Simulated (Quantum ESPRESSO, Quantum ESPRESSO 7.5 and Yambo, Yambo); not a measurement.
# MoS2 (2H monolayer): G0W0 on several meshes in Yambo

Aim: the GW shift of MoS2 (2H monolayer) against the k mesh.

Program: Quantum ESPRESSO 7.5 and Yambo 5.3.0. Level of theory: PBE and many-body steps on it, plane waves. Results are calculated unless marked as measured.

Most raw output is cut from this account.

## (1) The starting structure

The cell holds 3 atoms: 1 Mo and 2 S. Cell: a = 3.185 Å, b = 3.185 Å, c = 16.000 Å, α = 90.0°, β = 90.0°, γ = 120.0°. Vacuum lies along c.

The structure was relaxed with PBE. The runs that relaxed it are not among those shown.

## (2) Empty states on the mesh, 9×9×1 mesh, 199 bands

This step: Quantum ESPRESSO 7.5; DFT, PBE, plane waves, norm-conserving pseudopotentials.

The sums over transitions need many empty states on a uniform mesh; this step solves for them.

pw.in reads:

```
&control
  calculation = 'nscf'
  prefix = 'x'
  outdir = 'o'
  pseudo_dir = 'pseudo'
/
&system
  ibrav = 0
  nat = 3
  ntyp = 2
  ecutwfc = 72.0
  nbnd = 199
  force_symmorphic = .true.
/
&electrons
  conv_thr = 1e-9
  electron_maxstep = 80
  diago_full_acc = .true.
  diago_thr_init = 5e-6
/
ATOMIC_SPECIES
  Mo 95.95 Mo.upf
  S 32.06 S.upf
CELL_PARAMETERS angstrom
  3.1851812601 -0.0000000000 0.0000000000
  -1.5925906300 2.7584478869 0.0000000000
  0.0000000000 0.0000000000 16.0000000000
ATOMIC_POSITIONS crystal
  Mo 0.3333333333 0.6666666667 0.5000000000
  S 0.6666666667 0.3333333333 0.5976880399
  S 0.6666666667 0.3333333333 0.4023119601
K_POINTS automatic
  9 9 1 0 0 0
```

Run with:

```
$ OMP_NUM_THREADS=1 mpirun -n 4 pw.x -nk 4 -in pw.in > pw.out
```

Run time: 55 s. Hardware: 4 MPI ranks of Arm Neoverse V2, shared host; peak memory 0.91 GiB.

Numbers from this step:

```
gap                                                           : 1.657 eV
k of the valence top                                          : 0, 0, 0
k of the conduction bottom                                    : 0.3333, 0.3333, 0
least direct gap                                              : 1.676 eV
k points computed                                             : 12
lowest point of the top converged band, above the valence top : 66.8625 eV
```

On this mesh the gap is 1.657 eV.

The density comes from a self-consistent run that is not shown.

## (3) Conversion and set-up

This step: Yambo 5.3.0; conversion and set-up on PBE, plane waves, norm-conserving pseudopotentials.

The states are converted to the many-body program's format and the q mesh is built.

Run with:

```
$ (cd o/x.save; p2y > p2y.log; mv SAVE ../..); yambo > setup.log
```

## (4) 9×9×1

Now the one-shot GW correction: screening in the RPA, then the self-energy of the levels asked for.

This step: G0W0 on PBE, plane waves, norm-conserving pseudopotentials.

gw2.in reads:

```
HF_and_locXC
gw0
dyson
ppa
em1d
rim_cut
rim_w
RandQpts= 3000000
RandGvec= 100 RL
CUTGeo= "slab z"
RandGvecW= 9 RL
EXXRLvcs= 72 Ry
VXCRLvcs= 288 Ry
Chimod= "HARTREE"
% BndsRnXp
 1 | 99 |
%
NGsBlkXp= 9.5 Ry
% LongDrXp
 1 | 1 | 0 |
%
% GbndRnge
 1 | 99 |
%
DysSolver= "n"
ExtendOut
PPAPntXp= 27.21138 eV
% QPkrange
 1 | 1 | 12 | 15 |
 12 | 12 | 12 | 15 |
%
```

Run with:

```
$ OMP_NUM_THREADS=1 mpirun -n 4 yambo -F gw2.in -J gw2 -C gw2 > gw2.log
```

Numbers from this step:

```yaml
g0w0_gap_on_the_points_computed: 2.621 eV
starting_gap_on_the_mesh: 1.657 eV
k_of_the_valence_top: 0.3333, 0.3333, 0
k_of_the_conduction_bottom: 0.3333, 0.3333, 0
least_direct_g0w0_gap_on_the_computed_points: 2.621 eV
z_at_the_valence_top: 0.7515
z_at_the_conduction_bottom: 0.7476
```

The gap on the mesh goes from 1.66 eV to 2.62 eV, a correction of +0.96 eV.

## (5) Empty states on the mesh, 6×6×1 mesh, 99 bands

This step: Quantum ESPRESSO 7.5; DFT, PBE, plane waves, norm-conserving pseudopotentials.

pw.in, as its differences from that of step 2:

```diff
@@ -11,3 +11,3 @@
   ecutwfc = 72.0
-  nbnd = 199
+  nbnd = 99
   force_symmorphic = .true.
@@ -32,2 +32,2 @@
 K_POINTS automatic
-  9 9 1 0 0 0
+  6 6 1 0 0 0
```

Run with:

```
$ OMP_NUM_THREADS=1 mpirun -n 4 pw.x -nk 4 -in pw.in > pw.out
```

Wall time 18 s (4 MPI ranks); peak memory 0.61 GiB; 72 s of CPU time.

Numbers from this step:

```
gap                                                           : 1.657 eV
k of the valence top                                          : 0, 0, 0
k of the conduction bottom                                    : 0.3333, 0.3333, 0
least direct gap                                              : 1.676 eV
k points computed                                             : 7
lowest point of the top converged band, above the valence top : 38.03 eV
```

On this mesh the gap is 1.657 eV.

## (6) Conversion and set-up

This step: Yambo 5.3.0; conversion and set-up on PBE, plane waves, norm-conserving pseudopotentials.

Run with:

```
$ (cd o/x.save; p2y > p2y.log; mv SAVE ../..); yambo > setup.log
```

## (7) 6×6×1

This step: G0W0 on PBE, plane waves, norm-conserving pseudopotentials.

gw11.in, as its differences from gw2.in of step 4:

```diff
@@ -29,3 +29,3 @@
  1 | 1 | 12 | 15 |
- 12 | 12 | 12 | 15 |
+ 7 | 7 | 12 | 15 |
 %
```

Run with:

```
$ OMP_NUM_THREADS=1 mpirun -n 4 yambo -F gw11.in -J gw11 -C gw11 > gw11.log
```

This step gave:

```yaml
g0w0_gap_on_the_points_computed: 2.597 eV
starting_gap_on_the_mesh: 1.657 eV
k_of_the_valence_top: 0.3333, 0.3333, 0
k_of_the_conduction_bottom: 0.3333, 0.3333, 0
least_direct_g0w0_gap_on_the_computed_points: 2.597 eV
z_at_the_valence_top: 0.7381
z_at_the_conduction_bottom: 0.7333
```

Against G0W0 in Yambo (9×9×1 mesh, 99 bands, screening to 129.3 eV, Godby-Needs plasmon pole), the gap moves by −0.024 eV.

## (8) The runs together

```tsv
run	mesh	bands	screening cutoff (eV)	DFT gap (eV)	gap on the mesh (eV)	direct (eV)
9×9×1	9×9×1	99	129.3	1.657	2.621	2.621
6×6×1	6×6×1	99	129.3	1.657	2.597	2.597
```

## (9) Summary of results

```json
{"9×9×1": "2.621 eV", "6×6×1": "2.597 eV", "known limits": "not at the basis limit; no spin-orbit coupling"}
```

In words: 6×6×1: −0.024 eV against 9×9×1. Bands and cutoff are finite, so the gap is not at the basis limit. The miss can reach some tenths of an eV and take either sign; the mesh is an error of its own. In the G0W0 runs levels were corrected at 2 k points alone, so a gap called «on the mesh» is the least over those, and an edge elsewhere would be missed. The many-body steps are scalar-relativistic: spin-orbit coupling is not in them.

[Paths, hosts, dates, memory and timing lines, banners, echoed tables and standing remarks are left out of the program output.]

[Logs are printed without paths, hosts, clocks, repeated set-up lines and the standing remarks that a program may print on its own settings, such as how far it seeks lower states.]

[Runs of the session that timed out or met a known fault of the program may be left out.]

[Hosts, paths, dates, database ids (printed as entryN), source tags and the programs' standing remarks are cut or masked in the printed files.]
